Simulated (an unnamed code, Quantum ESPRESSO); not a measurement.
# ZnCd in the Bh ordering: electron–phonon coupling with Quantum ESPRESSO

What λ does ph.x give for ZnCd in the Bh ordering, and how does it hang on the broadening? The first relaxation steps of the session are not shown, so no cell shown is the starting entry, unless a step says so.

Method: DFT PBE, scalar-relativistic, plane waves, PAW, in the first sound run; inputs show where later runs differ, in the unnamed code and Quantum ESPRESSO 7.5.

The structure was built from a prototype and need not be the compound's stable phase.

**1. The cell after earlier relaxation steps**

The structure is hexagonal, space group P-6m2 (No. 187). Conventional cell: a = 3.066 Å, b = 3.066 Å, c = 4.673 Å, α = 90.00°, β = 90.00°, γ = 120.00°. Cd has 6 Zn at 2.93 Å and 6 Cd at 3.07 Å nearest. Nearest to Zn lie 6 Cd at 2.93 Å and 6 Zn at 3.07 Å. Farther neighbours are not listed.

**2. Relaxing tightly for phonons**

Phonons are second derivatives about the minimum, so the remaining forces must be small: the thresholds are tightened. Earlier relaxation steps are not shown.

Contents of input.yaml:

```yaml
crystal:
  lattice:
    - [3.0661567604, 0.0, 0.0]
    - [-1.5330783802, 2.6553696465, 0.0]
    - [0.0, 0.0, 4.6730181783]
  atoms:
    - { symbol: Cd, position: [0.3333333333, 0.6666666667, 0.25] }
    - { symbol: Zn, position: [0.6666666667, 0.3333333333, 0.75] }
kpoints:
  mp_grid: { grid: [12, 12, 6] }
hamiltonian:
  xc: pbe
scf:
  occupations: { method: methfessel_paxton, width: 0.2 }
output:
  forces: true
  stress: true
  eigenvalues: true
relax:
  adjacent_minimum: "off"
  f_tol: 0.001
  max_steps: 60
  cell: { stress_tol: 0.01 }
```

On the command line:

```
> dft run input.yaml --threads 4 --pin off --max-ram 8192MiB --backend cpu --events-out ev --progress --plain --runs-dir out
```

Numbers of over 12 decimals in the logs are rounded to 6 here.

Log:

```text
[the first part of the log is left out]
  E_hartree    = 2097.975187
  E_xc         = -314.269263
  E_vxc        = -274.016336  (∫ρ·V_xc dr)
  E_paw        = -5907.862687  (= ΣΔE_a)
  E_vpaw       = -931.754400  (= ΣTr[D̂ρ^β])
  E_aug_tail   = -0.000350  (compensation charges beyond the density's cutoff)
  E_ewald      = -4093.743734
  E_smearing   = 0.002369  (= −TS)
  E_closure    = 0.000000  (closes the sum)
  Σ components = -11573.309966   (vs F -11573.309966, Δ=0.00e0)
--- Forces (eV/Å), atoms counted from 1 ---
  atom   1  Cd    -0.00000000     0.00000000    -0.00000000
  atom   2  Zn     0.00000000    -0.00000000     0.00000000
  max |Σ_I F_I| component: 1.57e-16 eV/Å
--- Stress (GPa, compression-positive) ---
       -0.004079       0.000000       0.000000
       -0.000000      -0.004079       0.000000
        0.000000       0.000000      -0.002846
  P = ⅓ Tr σ = -0.0037 GPa (-0.037 kbar)
--- Band table (eV; the first three rows and the last of 76) ---
  k-point 0: bands = ["-90.4866", "-51.5252", "-51.5252", "-51.5217", "2.9758", "3.3184", "3.4134", "3.4134", "3.9034", "3.9034", "5.1330", "5.3248", "5.3248", "5.5342", "5.5342", "10.5657", "12.1369", "24.3581", "24.3581", "25.6043"]
  k-point 1: bands = ["-90.4866", "-51.5252", "-51.5252", "-51.5217", "2.9882", "3.4086", "3.4086", "3.5407", "3.9023", "3.9023", "5.1235", "5.3329", "5.3329", "5.5326", "5.5326", "8.8621", "14.2096", "24.5032", "24.5032", "25.6254"]
  k-point 2: bands = ["-90.4866", "-51.5252", "-51.5252", "-51.5217", "3.0111", "3.3996", "3.3996", "3.8991", "3.8991", "4.1967", "5.1130", "5.3541", "5.3541", "5.5249", "5.5249", "6.9500", "17.2259", "24.1162", "24.8296", "24.8296"]
  k-point 75: bands = ["-90.4838", "-51.5505", "-51.5504", "-51.5175", "3.2651", "3.4051", "3.5493", "3.5986", "3.7246", "5.2622", "5.3484", "5.3561", "5.4035", "5.5415", "12.7232", "12.9643", "12.9777", "13.8045", "14.0966", "14.2920"]
--- Relaxed structure (3 steps of the walk, 3 accepted, 1 SCFs on fresh bases) ---
  F+E_penalty+E_count = -11573.30996645 eV   max|allowed force component| = 1.342e-16 eV/Å   (the final SCF, on the basis selected at the relaxed cell)
  cell:  # Å, volume = 38.0260 Å³
    - [3.067708, 0, 0]
    - [-1.533854, 2.656713, 0]
    - [0, 0, 4.665752]
  atoms:
    - { symbol: Cd, position: [0.333333, 0.666667, 0.25] }
    - { symbol: Zn, position: [0.666667, 0.333333, 0.75] }
```

The job ended after 5.9 s (4 threads of Arm Neoverse V1, shared host; peak memory 0.41 GiB).

The steps of the relaxation:

| step | energy less that of the first step (eV) | largest force component (eV/Å) | pressure (GPa) | volume (Å³) |
| --- | --- | --- | --- | --- |
| 1 | 0.0000 | 0.0000 | -0.04 | 38.05 |
| 2 | 0.0000 | 0.0000 | 0.00 | 38.02 |
| 3 | 0.0000 | 0.0000 | 0.00 | 38.03 |
| 4 | 0.0000 | 0.0000 | 0.00 | 38.03 |

The log counts 1 steps on a newly chosen plane-wave basis, not all of them marked here; energy and pressure can jump at such steps.

```
conventional cell, symmetrised  before  after  change
                         a (Å)   3.066  3.068  +0.1 %
                         b (Å)   3.066  3.068  +0.1 %
                         c (Å)   4.673  4.666  -0.2 %
              volume (Å³/atom)   19.02  19.01  -0.1 %
```

The relaxed structure:

```
Cd Zn
1.0
     3.06771    0.00000    0.00000
    -1.53385    2.65671    0.00000
     0.00000    0.00000    4.66575
Cd Zn
1 1
Direct
  0.33333 0.66667 0.25000
  0.66667 0.33333 0.75000
```

Numbers from this step:

- pressure: -0.003668 GPa
- volume per atom: 19.01 Å³
- metallic on mesh: yes
- gap on the k-mesh: 0 eV

The largest force is now zero by symmetry and the largest stress component 0.0041 GPa.

**3. Second program, ground state**

ph.x needs a tightly converged ground state on the same k mesh; the cell is that of the step before.

This step: DFT PBE, scalar-relativistic, plane waves, GBRV ultrasoft pseudopotentials (Quantum ESPRESSO 7.5).

Contents of pw.in:

```
&control
   calculation = 'scf'
   prefix = 'x'
   outdir = './tmp'
   pseudo_dir = './pseudo'
   tprnfor = .true.
   tstress = .true.
/
&system
   ibrav = 4
   celldm(1) = 5.79712864
   celldm(3) = 1.52092435
   nat = 2
   ntyp = 2
   ecutwfc = 52.0
   ecutrho = 416.0
   occupations = 'smearing'
   smearing = 'mp'
   degauss = 0.01469973
   nbnd = 26
/
&electrons
   conv_thr = 1.0d-11
   mixing_beta = 0.5
/
ATOMIC_SPECIES
 Cd    112.4140  Cd.upf
 Zn     65.3800  Zn.upf
ATOMIC_POSITIONS crystal
 Cd     0.333333333   0.666666667   0.250000000
 Zn     0.666666667   0.333333333   0.750000000
K_POINTS automatic
 8 8 4 0 0 0
```

On the command line:

```
> OMP_NUM_THREADS=1 mpirun -n 4 pw.x -nk 4 -in pw.in > pw.x.log
```

Log:

```text
Program PWSCF v.7.5

     This program is part of the open-source Quantum ESPRESSO suite
     for quantum simulation of materials; please cite
         "P. Giannozzi et al., J. Phys.:Condens. Matter 21 395502 (2009);
         "P. Giannozzi et al., J. Phys.:Condens. Matter 29 465901 (2017);
         "P. Giannozzi et al., J. Chem. Phys. 152 154105 (2020);
     in publications or presentations arising from this work. More details at

     G-vector sticks info
     --------------------
     sticks:   dense  smooth     PW     G-vecs:    dense   smooth      PW
     Sum         955     475    151                36747    13031    2237

     Using Slab Decomposition

     bravais-lattice index     =            4
     lattice parameter (alat)  =       5.7971  a.u.
     unit-cell volume          =     256.6121 (a.u.)^3
     number of atoms/cell      =            2
     number of atomic types    =            2
     number of electrons       =        32.00
     number of Kohn-Sham states=           26
     kinetic-energy cutoff     =      52.0000  Ry
     charge density cutoff     =     416.0000  Ry
     scf convergence threshold =      1.0E-11
     mixing beta               =       0.5000
     number of iterations used =            8  plain     mixing
     Exchange-correlation= SLA  PW   PBE  PBE
                           (   1   4   3   4   0   0   0)

     celldm(1)=   5.797129  celldm(2)=   0.000000  celldm(3)=   1.520924
     celldm(4)=   0.000000  celldm(5)=   0.000000  celldm(6)=   0.000000

     crystal axes: (cart. coord. in units of alat)
               a(1) = (   1.000000   0.000000   0.000000 )
               a(2) = (  -0.500000   0.866025   0.000000 )
               a(3) = (   0.000000   0.000000   1.520924 )

     reciprocal axes: (cart. coord. in units 2 pi/alat)
               b(1) = (  1.000000  0.577350 -0.000000 )
               b(2) = (  0.000000  1.154701  0.000000 )
               b(3) = (  0.000000 -0.000000  0.657495 )

     PseudoPot. # 1 for Cd read from file:
     ./pseudo/Cd.upf
     Pseudo is Ultrasoft + core correction, Zval = 12.0
     Using radial grid of  889 points,  6 beta functions with:
                l(1) =   0
                l(2) =   0
                l(3) =   1
                l(4) =   1
                l(5) =   2
                l(6) =   2
     Q(r) pseudized with  6 coefficients,  rinner =    1.000   1.000   1.000
                                                       1.000   1.000

     PseudoPot. # 2 for Zn read from file:
     ./pseudo/Zn.upf
     Pseudo is Ultrasoft, Zval = 20.0
     Using radial grid of  943 points,  6 beta functions with:
                l(1) =   0
                l(2) =   0
                l(3) =   1
                l(4) =   1
                l(5) =   2
                l(6) =   2
     Q(r) pseudized with  8 coefficients,  rinner =    1.100   1.100   1.100
                                                       1.100   1.100

     atomic species   valence    mass     pseudopotential
     Cd               12.00   112.41400     Cd( 1.00)
     Zn               20.00    65.38000     Zn( 1.00)

     12 Sym. Ops. (no inversion) found ( 6 have fractional translation)

   Cartesian axes

     site n.     atom                  positions (alat units)
         1        Cd     tau(   1) = (  -0.0000000   0.5773503   0.3802311  )
         2        Zn     tau(   2) = (   0.5000000   0.2886751   1.1406933  )

     number of k points=    30  Methfessel-Paxton smearing, width (Ry)=  0.0147
                       cart. coord. in units 2pi/alat
        k(    1) = (   0.0000000   0.0000000   0.0000000), wk =   0.0078125
        k(    2) = (   0.0000000   0.0000000   0.1643737), wk =   0.0156250
        k(    3) = (   0.0000000   0.0000000  -0.3287474), wk =   0.0078125
        k(    4) = (   0.0000000   0.1443376   0.0000000), wk =   0.0468750
        k(    5) = (   0.0000000   0.1443376   0.1643737), wk =   0.0937500
        k(    6) = (   0.0000000   0.1443376  -0.3287474), wk =   0.0468750
        k(    7) = (   0.0000000   0.2886751   0.0000000), wk =   0.0468750
        k(    8) = (   0.0000000   0.2886751   0.1643737), wk =   0.0937500
        k(    9) = (   0.0000000   0.2886751  -0.3287474), wk =   0.0468750
        k(   10) = (   0.0000000   0.4330127   0.0000000), wk =   0.0468750
        k(   11) = (   0.0000000   0.4330127   0.1643737), wk =   0.0937500
        k(   12) = (   0.0000000   0.4330127  -0.3287474), wk =   0.0468750
        k(   13) = (   0.0000000  -0.5773503   0.0000000), wk =   0.0234375
        k(   14) = (   0.0000000  -0.5773503   0.1643737), wk =   0.0468750
        k(   15) = (   0.0000000  -0.5773503  -0.3287474), wk =   0.0234375
        k(   16) = (   0.1250000   0.2165064   0.0000000), wk =   0.0468750
[...]
k(   23) = (   0.1250000   0.5051815   0.1643737), wk =   0.1875000
        k(   24) = (   0.1250000   0.5051815  -0.3287474), wk =   0.0937500
        k(   25) = (   0.2500000   0.4330127   0.0000000), wk =   0.0468750
        k(   26) = (   0.2500000   0.4330127   0.1643737), wk =   0.0937500
        k(   27) = (   0.2500000   0.4330127  -0.3287474), wk =   0.0468750
        k(   28) = (   0.2500000   0.5773503   0.0000000), wk =   0.0468750
        k(   29) = (   0.2500000   0.5773503   0.1643737), wk =   0.0937500
        k(   30) = (   0.2500000   0.5773503  -0.3287474), wk =   0.0468750

     Dense  grid:    36747 G-vectors     FFT dimensions: (  40,  40,  60)

     Smooth grid:    13031 G-vectors     FFT dimensions: (  27,  27,  48)

     Initial potential from superposition of free atoms

     starting charge      31.4998, renormalised to      32.0000

     negative rho (up, down):  2.248E-02 0.000E+00
     Starting wfcs are   22 randomized atomic wfcs +    4 random wfcs

     Self-consistent Calculation

     iteration #  1     ecut=    52.00 Ry     beta= 0.50
     Davidson diagonalization with overlap
     ethr =  1.00E-02,  avg # of iterations =  5.5

     negative rho (up, down):  2.282E-02 0.000E+00

     total energy              =    -574.91255434 Ry
     estimated scf accuracy    <       2.45407777 Ry

     iteration #  2     ecut=    52.00 Ry     beta= 0.50
     Davidson diagonalization with overlap
     ethr =  7.67E-03,  avg # of iterations =  2.1

     negative rho (up, down):  2.241E-02 0.000E+00

     total energy              =    -576.05694530 Ry
     estimated scf accuracy    <       2.14700918 Ry

     iteration #  3     ecut=    52.00 Ry     beta= 0.50
     Davidson diagonalization with overlap
[...]
iteration #  7     ecut=    52.00 Ry     beta= 0.50
     Davidson diagonalization with overlap
     ethr =  3.07E-07,  avg # of iterations =  2.0

     negative rho (up, down):  2.278E-02 0.000E+00

     total energy              =    -576.26570735 Ry
     estimated scf accuracy    <       0.00000143 Ry

     iteration #  8     ecut=    52.00 Ry     beta= 0.50
     Davidson diagonalization with overlap
     ethr =  4.47E-09,  avg # of iterations =  3.5

     negative rho (up, down):  2.279E-02 0.000E+00

     total energy              =    -576.26570605 Ry
     estimated scf accuracy    <       0.00000579 Ry

     iteration #  9     ecut=    52.00 Ry     beta= 0.50
     Davidson diagonalization with overlap
     ethr =  4.47E-09,  avg # of iterations =  2.0

     negative rho (up, down):  2.279E-02 0.000E+00

     total energy              =    -576.26570715 Ry
     estimated scf accuracy    <          9.4E-09 Ry

     iteration # 10     ecut=    52.00 Ry     beta= 0.50
     Davidson diagonalization with overlap
     ethr =  2.93E-11,  avg # of iterations =  4.1

     negative rho (up, down):  2.279E-02 0.000E+00

     total energy              =    -576.26570715 Ry
     estimated scf accuracy    <          2.1E-09 Ry

     iteration # 11     ecut=    52.00 Ry     beta= 0.50
     Davidson diagonalization with overlap
     ethr =  6.67E-12,  avg # of iterations =  2.2

     negative rho (up, down):  2.279E-02 0.000E+00

     total energy              =    -576.26570715 Ry
     estimated scf accuracy    <          2.1E-11 Ry

     iteration # 12     ecut=    52.00 Ry     beta= 0.50
     Davidson diagonalization with overlap
     ethr =  1.00E-13,  avg # of iterations =  4.1

     negative rho (up, down):  2.279E-02 0.000E+00

     End of self-consistent calculation

          k = 0.0000 0.0000 0.0000 (  1641 PWs)   bands (ev):

  -114.4637 -68.6255 -68.6152 -68.6152   2.2953   2.5930   2.7337   2.7337
     3.2255   3.2255   4.4103   4.5921   4.5921   4.8110   4.8110   9.8405
    11.4406  23.6720  23.6720  25.0512  26.0585  26.0585  27.6819  29.6929
    30.3989  30.9580

          k = 0.0000 0.0000 0.1644 (  1634 PWs)   bands (ev):

  -114.4637 -68.6256 -68.6151 -68.6151   2.3185   2.7243   2.7243   3.0918
     3.2231   3.2231   4.3923   4.6109   4.6109   4.8061   4.8061   7.1413
    14.9744  23.9768  23.9768  24.9088  25.6177  26.1769  26.1769  27.4108
    29.8209  29.8217

          k = 0.0000 0.0000-0.3287 (  1652 PWs)   bands (ev):

  -114.4637 -68.6257 -68.6152 -68.6152   2.3407   2.7152   2.7152   3.2187
     3.2187   4.1484   4.6371   4.6371   4.6583   4.7940   4.7940   4.8454
    19.6379  20.1716  24.3350  24.3350  25.3851  26.4921  26.4921  26.8903
    28.3181  28.3181

          k = 0.0000 0.1443 0.0000 (  1633 PWs)   bands (ev):

  -114.4637 -68.6255 -68.6157 -68.6153   2.3925   2.6518   2.8515   2.9736
     3.1030   3.1953   4.4567   4.5830   4.6406   4.7364   4.8150  10.3813
    11.6587  20.3145  22.0440  24.1560  26.8522  27.0703  27.7927  28.5554
    29.2453  30.3826

          k = 0.0000 0.1443 0.1644 (  1638 PWs)   bands (ev):

  -114.4637 -68.6256 -68.6157 -68.6153   2.4266   2.6770   2.8417   2.9985
     3.1998   3.5170   4.4322   4.5999   4.6546   4.7397   4.8040   7.5830
    15.2898  20.7194  22.4977  24.2219  24.5127  25.7347  26.4205  26.8808
    29.5649  29.6710

          k = 0.0000 0.1443-0.3287 (  1638 PWs)   bands (ev):

  -114.4637 -68.6257 -68.6157 -68.6153   2.4540   2.6844   2.8334   3.0023
[...]
29.8680  30.5315

          k = 0.0000 0.2887 0.0000 (  1622 PWs)   bands (ev):

[...]
29.5964  29.5976

          k = 0.0000 0.2887 0.1644 (  1626 PWs)   bands (ev):

[...]
28.1120  31.7993

          k = 0.0000 0.2887-0.3287 (  1632 PWs)   bands (ev):

[...]
31.5466  31.8619

          k = 0.0000 0.4330 0.0000 (  1624 PWs)   bands (ev):

[...]
29.1049  30.1842

          k = 0.0000 0.4330 0.1644 (  1623 PWs)   bands (ev):

[...]
28.8995  31.5420

          k = 0.0000 0.4330-0.3287 (  1618 PWs)   bands (ev):

[...]
28.8354  28.9971

          k = 0.0000-0.5774 0.0000 (  1630 PWs)   bands (ev):

[...]
28.9411  30.3084

          k = 0.0000-0.5774 0.1644 (  1620 PWs)   bands (ev):

[...]
30.5916  31.2921

          k = 0.0000-0.5774-0.3287 (  1616 PWs)   bands (ev):

[...]
k = 0.1250 0.2165 0.0000 (  1617 PWs)   bands (ev):

[...]
k = 0.1250 0.2165 0.1644 (  1627 PWs)   bands (ev):

[...]
k = 0.1250 0.2165-0.3287 (  1636 PWs)   bands (ev):

[...]
k = 0.1250 0.3608 0.0000 (  1622 PWs)   bands (ev):

[...]
k = 0.1250 0.3608 0.1644 (  1620 PWs)   bands (ev):

[...]
k = 0.1250 0.3608-0.3287 (  1626 PWs)   bands (ev):

[...]
k = 0.1250 0.5052 0.0000 (  1617 PWs)   bands (ev):

[...]
k = 0.1250 0.5052 0.1644 (  1626 PWs)   bands (ev):

[...]
29.4425  30.7083

          k = 0.1250 0.5052-0.3287 (  1628 PWs)   bands (ev):

[...]
27.8348  27.9429

          k = 0.2500 0.4330 0.0000 (  1629 PWs)   bands (ev):

[...]
30.2204  34.0048

          k = 0.2500 0.4330 0.1644 (  1626 PWs)   bands (ev):

[...]
29.7087  30.7063

          k = 0.2500 0.4330-0.3287 (  1614 PWs)   bands (ev):

[...]
29.1306  30.1987

          k = 0.2500 0.5774 0.0000 (  1628 PWs)   bands (ev):

[...]
3.0789   4.5280   4.5972   4.7447   4.7845   4.7863   9.7305  10.1943
    12.8610  16.7004  16.7425  17.6380  18.2615  19.9935  21.2194  29.5340
    34.0901  34.8077

          k = 0.2500 0.5774 0.1644 (  1626 PWs)   bands (ev):

  -114.4634 -68.6252 -68.6183 -68.6173   2.5485   2.6319   2.7949   3.0227
     3.0998   4.5204   4.6107   4.6733   4.7670   4.7941  10.1848  10.6553
    13.3721  13.8968  14.5384  17.1206  20.9201  21.9539  24.2009  29.7336
    31.5081  31.8063

          k = 0.2500 0.5774-0.3287 (  1618 PWs)   bands (ev):

  -114.4634 -68.6252 -68.6183 -68.6173   2.5159   2.6456   2.8141   3.0551
     3.1192   4.5375   4.5384   4.6472   4.7355   4.8309  11.2491  11.5651
    12.0881  12.5855  14.6168  15.1543  23.9204  25.3869  27.1144  27.6138
    28.5740  29.7553

     the Fermi energy is    12.0948 ev

!    total energy              =    -576.26570715 Ry
     estimated scf accuracy    <          4.1E-13 Ry
     smearing contrib. (-TS)   =      -0.00032300 Ry
     internal energy E=F+TS    =    -576.26538416 Ry

     The total energy is F=E-TS. E is the sum of the following terms:
     one-electron contribution =    -425.02822765 Ry
     hartree contribution      =     231.18611958 Ry
     xc contribution           =     -81.53866100 Ry
     ewald contribution        =    -300.88461509 Ry

     convergence has been achieved in  12 iterations

     negative rho (up, down):  2.279E-02 0.000E+00

     Forces acting on atoms (cartesian axes, Ry/au):

     atom    1 type  1   force =    -0.00000000   -0.00000000    0.00000000
     atom    2 type  2   force =     0.00000000    0.00000000    0.00000000

     Total force =     0.000000     Total SCF correction =     0.000000

     Computing stress (Cartesian axis) and pressure

     negative rho (up, down):  2.279E-02 0.000E+00
          total   stress  (Ry/bohr**3)                   (kbar)     P=       -8.51
  -0.00011441  -0.00000000   0.00000000          -16.83       -0.00        0.00
   0.00000000  -0.00011441   0.00000000            0.00      -16.83        0.00
   0.00000000   0.00000000   0.00005521            0.00        0.00        8.12

     Writing all to output data dir ./tmp/x.save/ :
     XML data file, charge density, pseudopotentials, collected wavefunctions

   JOB DONE.
```

Numbers from this step:

| Quantity | Value |
| --- | --- |
| pressure | -0.8513 GPa |

With these potentials, mesh and smearing the cell is at -0.85 GPa.

(Continued in part 2 of 3.)

[Logs are printed without paths, hosts, clocks, repeated set-up lines and the standing remarks that a program may print on its own settings, such as how far it seeks lower states.]

[Hosts, paths, dates, database ids (printed as entryN), source tags and the programs' standing remarks are cut or masked in the printed files.]
